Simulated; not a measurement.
# I(V) of Pd(100) + 4 layers Au(100) / 4.0 Å vacuum / Pd(100), part 2 of 2

How does Pd(100) + 4 layers Au(100) / 4.0 Å vacuum / Pd(100) conduct as the bias rises, and where does the voltage fall?

unnamed code; plane-wave DFT, PBE, PAW files; density and current solved under bias between two reservoirs (Landauer), atoms on ideal sites; PAW set soft_1 (the session's first sound run).

So far. Step 2 (The bias sweep): The biased cycles converged, and the potential of a lead differs from one period to the next by at most 62 meV, more than the few hundredths of an eV wanted.

## 4. The same junction, with changed settings: output.current_voltage.bias = [0.4, -1, 1.6]

The run is repeated with changed settings as a check of sensitivity.

This step: plane-wave DFT, PBE, PAW files; density and current solved under bias between two reservoirs (Landauer), atoms on ideal sites; changed: output.current_voltage.bias = [0.4, -1, 1.6]; PAW set soft_1.

input.yaml reads:

```yaml
crystal:
  lattice:
    - [2.7505039575, 0.0, 0.0]
    - [0.0, 2.7505039575, 0.0]
    - [0.0, 0.0, 73.4952684188]
  atoms:
    - { symbol: Pd, position: [0.0, 0.0, 0.0952442266] }
    - { symbol: Pd, position: [0.5, 0.5, 0.1217071547] }
    - { symbol: Pd, position: [0.0, 0.0, 0.1481700827] }
    - { symbol: Pd, position: [0.5, 0.5, 0.1746330108] }
    - { symbol: Pd, position: [0.0, 0.0, 0.2010959388] }
    - { symbol: Pd, position: [0.5, 0.5, 0.2275588668] }
    - { symbol: Pd, position: [0.0, 0.0, 0.2540217949] }
    - { symbol: Pd, position: [0.5, 0.5, 0.2804847229] }
    - { symbol: Pd, position: [0.0, 0.0, 0.306947651] }
    - { symbol: Pd, position: [0.5, 0.5, 0.333410579] }
    - { symbol: Pd, position: [0.0, 0.0, 0.3598735071] }
    - { symbol: Pd, position: [0.5, 0.5, 0.3863364351] }
    - { symbol: Pd, position: [0.0, 0.0, 0.4127993632] }
    - { symbol: Au, position: [0.5, 0.5, 0.4412800468] }
    - { symbol: Au, position: [0.0, 0.0, 0.471778486] }
    - { symbol: Au, position: [0.5, 0.5, 0.5022769253] }
    - { symbol: Au, position: [0.0, 0.0, 0.5327753645] }
    - { symbol: Pd, position: [0.0, 0.0, 0.5872006368] }
    - { symbol: Pd, position: [0.5, 0.5, 0.6136635649] }
    - { symbol: Pd, position: [0.0, 0.0, 0.6401264929] }
    - { symbol: Pd, position: [0.5, 0.5, 0.666589421] }
    - { symbol: Pd, position: [0.0, 0.0, 0.693052349] }
    - { symbol: Pd, position: [0.5, 0.5, 0.7195152771] }
    - { symbol: Pd, position: [0.0, 0.0, 0.7459782051] }
    - { symbol: Pd, position: [0.5, 0.5, 0.7724411332] }
    - { symbol: Pd, position: [0.0, 0.0, 0.7989040612] }
    - { symbol: Pd, position: [0.5, 0.5, 0.8253669892] }
    - { symbol: Pd, position: [0.0, 0.0, 0.8518299173] }
    - { symbol: Pd, position: [0.5, 0.5, 0.8782928453] }
    - { symbol: Pd, position: [0.0, 0.0, 0.9047557734] }
kpoints:
  mp_grid: { grid: [7, 7, 1] }
hamiltonian:
  xc: pbe
  pseudopotentials: { kind: paw, paw: { folder: soft_1 } }
scf:
  occupations: { method: fermi_dirac, width: 0.1 }
  max_iter: 80
output:
  current_voltage:
    leads: [[5, 7], [22, 24]]
    bias: [0.4, -1, 1.6]
    kmesh: [16, 16]
    de: 0.036
    electrode_ends: [16, 17]
  write_potential: true
  write_density: true
  volumetric_format: npy
```

Command:

```
$ dft run input.yaml --threads 4 --pin off --max-ram 15360MiB --backend cpu --events-out ev --progress --plain --runs-dir out
```

Numbers of over 12 decimals in the logs are rounded to 6 here.

Log:

```text
[...]
Crystal: 30 atoms, lattice volume = 556.012 Å³
Basis set: ecut = 420 eV, 11105 PW (Γ)
Bands: 327, of which v1, the nominal top of the filled ones, is band 272 counted from 1 (271 counted from 0)
Symmetry: 8 space group operations
[...]
k-points: 10 of 49
[...]
SCF iter   1: F=—  HF=-233925.329304 eV  |F-HF|=—  |Δ(HF+E_count)|=         —  Δρ=1.38e-1  dr2=4.30e2  ethr=3.10e-3  ⟨swp⟩=5.3  Hψ=11265  notcnv=0  defer=182
[...]
SCF iter  14: F=-233898.593714 eV  HF=-233898.593714 eV  |F-HF|=4.00e-8  |Δ(HF+E_count)|=   1.04e-8  Δρ=1.40e-6  dr2=4.22e-8  ethr=1.84e-11  ⟨swp⟩=12.1  Hψ=14082  notcnv=0
SCF 1 converged in 14 iterations: F = -233898.593714 eV  dr2 = 4.22e-8
[...]
bias +0 V, iteration  1: dr2 4.13e-1 eV, mean Fermi level 15.1113 eV
bias +0 V, iteration  2: dr2 1.56e-2 eV, mean Fermi level 15.1057 eV
bias +0 V, iteration  3: dr2 6.91e-3 eV, mean Fermi level 15.1136 eV
bias +0 V, iteration  4: dr2 9.37e-4 eV, mean Fermi level 15.1101 eV
bias +0 V, iteration  5: dr2 1.64e-4 eV, mean Fermi level 15.1113 eV
bias +0 V, iteration  6: dr2 2.45e-5 eV, mean Fermi level 15.1113 eV
bias +0 V, iteration  7: dr2 4.25e-6 eV, mean Fermi level 15.1112 eV
bias +0 V, iteration  8: dr2 7.71e-7 eV, mean Fermi level 15.1111 eV
bias +0 V, iteration  9: dr2 1.50e-7 eV, mean Fermi level 15.1111 eV
bias +0 V, iteration 10: dr2 2.99e-8 eV, mean Fermi level 15.1111 eV
bias +0.4 V, iteration  1: dr2 2.30e3 eV, mean Fermi level 15.1521 eV
bias +0.4 V, iteration  2: dr2 5.12e2 eV, mean Fermi level 15.0973 eV
bias +0.4 V, iteration  3: dr2 1.39e1 eV, mean Fermi level 15.0965 eV
bias +0.4 V, iteration  4: dr2 9.07e-1 eV, mean Fermi level 15.0910 eV
bias +0.4 V, iteration  5: dr2 1.00e-2 eV, mean Fermi level 15.0903 eV
bias +0.4 V, iteration  6: dr2 7.40e-3 eV, mean Fermi level 15.0903 eV
bias +0.4 V, iteration  7: dr2 1.97e-3 eV, mean Fermi level 15.0906 eV
bias +0.4 V, iteration  8: dr2 7.54e-5 eV, mean Fermi level 15.0906 eV
bias +0.4 V, iteration  9: dr2 1.55e-4 eV, mean Fermi level 15.0904 eV
bias +0.4 V, iteration 10: dr2 4.26e-5 eV, mean Fermi level 15.0905 eV
bias +0.4 V, iteration 11: dr2 1.18e-6 eV, mean Fermi level 15.0905 eV
bias +0.4 V, iteration 12: dr2 3.41e-7 eV, mean Fermi level 15.0905 eV
bias +0.4 V, iteration 13: dr2 6.73e-8 eV, mean Fermi level 15.0905 eV
bias -1 V, iteration  1: dr2 6.07e2 eV, mean Fermi level 15.1703 eV
bias -1 V, iteration  2: dr2 2.42e3 eV, mean Fermi level 15.1117 eV
bias -1 V, iteration  3: dr2 2.05e0 eV, mean Fermi level 15.1481 eV
bias -1 V, iteration  4: dr2 6.74e0 eV, mean Fermi level 15.1639 eV
bias -1 V, iteration  5: dr2 2.06e0 eV, mean Fermi level 15.1568 eV
bias -1 V, iteration  6: dr2 1.67e-1 eV, mean Fermi level 15.1600 eV
bias -1 V, iteration  7: dr2 3.31e-1 eV, mean Fermi level 15.1593 eV
bias -1 V, iteration  8: dr2 1.16e-2 eV, mean Fermi level 15.1612 eV
bias -1 V, iteration  9: dr2 5.38e-3 eV, mean Fermi level 15.1610 eV
bias -1 V, iteration 10: dr2 1.58e-3 eV, mean Fermi level 15.1609 eV
bias -1 V, iteration 11: dr2 7.66e-3 eV, mean Fermi level 15.1606 eV
bias -1 V, iteration 12: dr2 4.25e-4 eV, mean Fermi level 15.1607 eV
bias -1 V, iteration 13: dr2 1.58e-3 eV, mean Fermi level 15.1608 eV
bias -1 V, iteration 14: dr2 1.38e-3 eV, mean Fermi level 15.1606 eV
bias -1 V, iteration 15: dr2 5.79e-5 eV, mean Fermi level 15.1606 eV
bias -1 V, iteration 16: dr2 4.02e-5 eV, mean Fermi level 15.1606 eV
bias -1 V, iteration 17: dr2 3.50e-5 eV, mean Fermi level 15.1606 eV
[...]
bias +1.6 V, iteration  9: dr2 5.53e-4 eV, mean Fermi level 15.0383 eV
bias +1.6 V, iteration 10: dr2 3.89e-4 eV, mean Fermi level 15.0383 eV
bias +1.6 V, iteration 11: dr2 1.40e-4 eV, mean Fermi level 15.0383 eV
bias +1.6 V, iteration 12: dr2 2.36e-4 eV, mean Fermi level 15.0383 eV
bias +1.6 V, iteration 13: dr2 2.20e-5 eV, mean Fermi level 15.0383 eV
bias +1.6 V, iteration 14: dr2 1.65e-5 eV, mean Fermi level 15.0383 eV
bias +1.6 V, iteration 15: dr2 7.68e-6 eV, mean Fermi level 15.0383 eV
bias +1.6 V, iteration 16: dr2 3.24e-6 eV, mean Fermi level 15.0383 eV
bias +1.6 V, iteration 17: dr2 7.02e-7 eV, mean Fermi level 15.0383 eV
bias +1.6 V, iteration 18: dr2 2.53e-7 eV, mean Fermi level 15.0383 eV
bias +1.6 V, iteration 19: dr2 1.71e-7 eV, mean Fermi level 15.0383 eV
bias +1.6 V, iteration 20: dr2 2.84e-8 eV, mean Fermi level 15.0383 eV
transmission: 234 of 2340 steps passed
transmission: 468 of 2340 steps passed
[...]
transmission: 2430 of 2430 steps passed
[...]
SCF converged after 14 iterations
Free energy (F): -233898.593714 eV
[...]
Internal energy: -233896.899408 eV  (E = F + TS)
E sigma→0 (E₀):  -233897.746561 eV
Entropy (-TS):   -1.694306 eV (-56.477 meV/atom)
Fermi energy:    15.106236 eV
[...]
--- Band table (eV; the first three rows and the last of 10) ---
  k-point 0: bands = [... 268 lower, 14.7392, 14.7392, 14.7636, 14.8233, 14.8418, 14.8808, 14.9341, 14.9696, ... 51 higher]
  k-point 1: bands = [... 268 lower, 14.5393, 14.5446, 14.5589, 14.6475, 14.7029, 14.7400, 14.7780, 14.8456, ... 51 higher]
  k-point 2: bands = [... 268 lower, 14.6563, 14.6946, 14.8123, 14.8401, 14.8617, 14.8721, 14.8913, 14.9470, ... 51 higher]
  k-point 9: bands = [... 268 lower, 15.4549, 15.4570, 16.4302, 17.4871, 17.5485, 17.7951, 18.1022, 18.2888, ... 51 higher]
--- Current–voltage curve ---
[...]
electrodes : end at 39.16 and 43.16 Å
  density    : 364 bands, filled at a thermal energy of 1.000e-1 eV; current at 300 K
[...]
-1    -1.9722e-5          -1.9890e-5           -1.9734e-5       7.1802e-8     -0.929          -1.52e-2           61.7   24
[...]
At 0 V the conductance is 1.6487e-5 S, 2.1794e14 S/m².
```

Run time: 44 min. Hardware: 4 threads of Arm Neoverse V1, shared host; peak memory 4.5 GiB.

This step gave:

| Quantity | Value |
| --- | --- |
| current at 0.4 V | 6.39e-6 A |
| voltage drop at 0.4 V | 0.3800 V |
| current at 1.6 V | 2.43e-5 A |
| voltage drop at 1.6 V | 1.502 V |
| I/V at the lowest positive bias, per cell | 0.2060 G₀ |

Cell area 7.565 Å². Table of current through one cell, I by bias:

```tsv
bias (V)	current through one cell, I (μA)
-1.00	-19.7
0.00	0
0.40	6.39
1.60	24.3
```

Curves for up to five of the biases; the window between the two Fermi levels is ±V/2. Transmission per spin, zone mean against energy, zero at the mean Fermi level; read off at these points:

```tsv
energy (eV)	0 V	0.4 V	-1 V	1.6 V
-1.080	-	-	-	0.124
-1.008	-	-	-	0.150
-0.900	-	-	-	0.159
-0.828	-	-	-	0.108
-0.720	-	-	0.188	0.148
-0.648	-	-	0.209	0.199
-0.576	-	-	0.220	0.161
-0.468	-	0.242	0.239	0.160
-0.396	-	0.221	0.247	0.164
-0.288	0.242	0.207	0.249	0.174
-0.216	0.226	0.195	0.275	0.176
-0.180	0.251	0.203	0.268	0.166
-0.144	0.233	0.202	0.284	0.168
-0.036	0.218	0.194	0.281	0.212
0.000	0.210	0.206	0.277	0.191
0.036	0.213	0.202	0.262	0.213
0.144	0.213	0.210	0.266	0.210
0.180	0.218	0.210	0.257	0.212
0.216	0.217	0.210	0.249	0.222
0.288	0.219	0.215	0.236	0.221
0.396	-	0.232	0.228	0.225
0.468	-	0.233	0.234	0.247
0.576	-	-	0.234	0.235
0.648	-	-	0.240	0.228
0.720	-	-	0.233	0.225
0.828	-	-	-	0.231
0.900	-	-	-	0.236
1.008	-	-	-	0.259
1.080	-	-	-	0.265
```

Open channels of the leads at 0 V, zone mean against energy, zero at the Fermi level:

```tsv
energy (eV)	channels left	channels right
-0.288	2.38	2.36
-0.252	2.34	2.36
-0.216	2.25	2.25
-0.180	2.31	2.30
-0.144	2.23	2.30
-0.108	2.05	2.06
-0.072	1.93	1.91
-0.036	1.60	1.60
0.000	1.38	1.38
0.036	1.22	1.22
0.072	1.02	1.04
0.108	1.00	1.00
0.144	0.973	0.973
0.180	1.02	1.02
0.216	0.863	0.863
0.252	0.707	0.785
0.288	0.676	0.676
```

Table of Hartree potential energy less that at 0 V, planar mean by z:

```tsv
z (Å)	0.4 V (eV)	-1 V (eV)	1.6 V (eV)
2.5	0.0718	-0.173	0.291
5.0	0.158	-0.392	0.640
7.5	0.179	-0.449	0.725
10.0	0.178	-0.446	0.723
12.5	0.177	-0.444	0.721
15.0	0.175	-0.438	0.712
17.5	0.169	-0.421	0.683
20.0	0.167	-0.421	0.667
22.5	0.173	-0.432	0.679
25.0	0.170	-0.424	0.676
27.5	0.166	-0.413	0.643
30.0	0.168	-0.407	0.622
32.5	0.163	-0.362	0.605
35.0	0.158	-0.356	0.604
37.5	0.148	-0.332	0.564
40.0	0.129	-0.272	0.500
42.5	-0.200	0.435	-0.789
45.0	-0.211	0.476	-0.833
47.5	-0.212	0.510	-0.837
50.0	-0.208	0.493	-0.820
52.5	-0.212	0.510	-0.836
55.0	-0.215	0.523	-0.845
57.5	-0.212	0.526	-0.840
60.0	-0.215	0.536	-0.852
62.5	-0.220	0.547	-0.868
65.0	-0.221	0.548	-0.871
67.5	-0.218	0.546	-0.867
70.0	-0.145	0.369	-0.581
72.5	-0.0547	0.143	-0.218
```

The currents are -1.97e-5 A at -1 V, 6.39e-6 A at 0.4 V and 2.43e-5 A at 1.6 V.

## 5. Outcome

```
conductance at 0 V        : 2.2e14 S/m²
current density at -1 V   : -2.61e14 A/m²
current density at -0.5 V : -1.21e14 A/m²
current density at 0.5 V  : 1.05e14 A/m²
current density at 1 V    : 2.06e14 A/m²
voltage drop at 1 V       : 0.946 V
```

**Reading.** The junction passes 2.1e14 A/m² at 1 V and has a conductance of 2.2e14 S/m² at 0 V. With 0.21 G0 per surface cell the junction lies between tunnelling and contact. 94.6 % of the bias falls between the cuts in the two leads at 1 V, the rest at the reservoirs. From 0.5 to 1 V in size, I/V changes by a factor of 0.98 on the positive branch (near linear) and 1.1 on the negative one (near linear). At ±1 V the current is 1.3 times larger when the upper lead has the higher Fermi level, and the half mesh gives the same sense (1.3). The leads' potential fails to repeat by up to 62 meV, more than the few hundredths of an eV wanted. On every other k-point the current differs by up to 3.5 % (at 1 V), a sign, though no proof, that the mesh serves. Spin-orbit coupling is left out, which matters for Au. Au(100) is compressed by 4.6 % in plane to fit Pd(100), at its own atomic volume.

[Logs are printed without paths, hosts, clocks, repeated set-up lines and the standing remarks that a program may print on its own settings, such as how far it seeks lower states.]

[Hosts, paths, dates, database ids (printed as entryN), source tags and the programs' standing remarks are cut or masked in the printed files.]
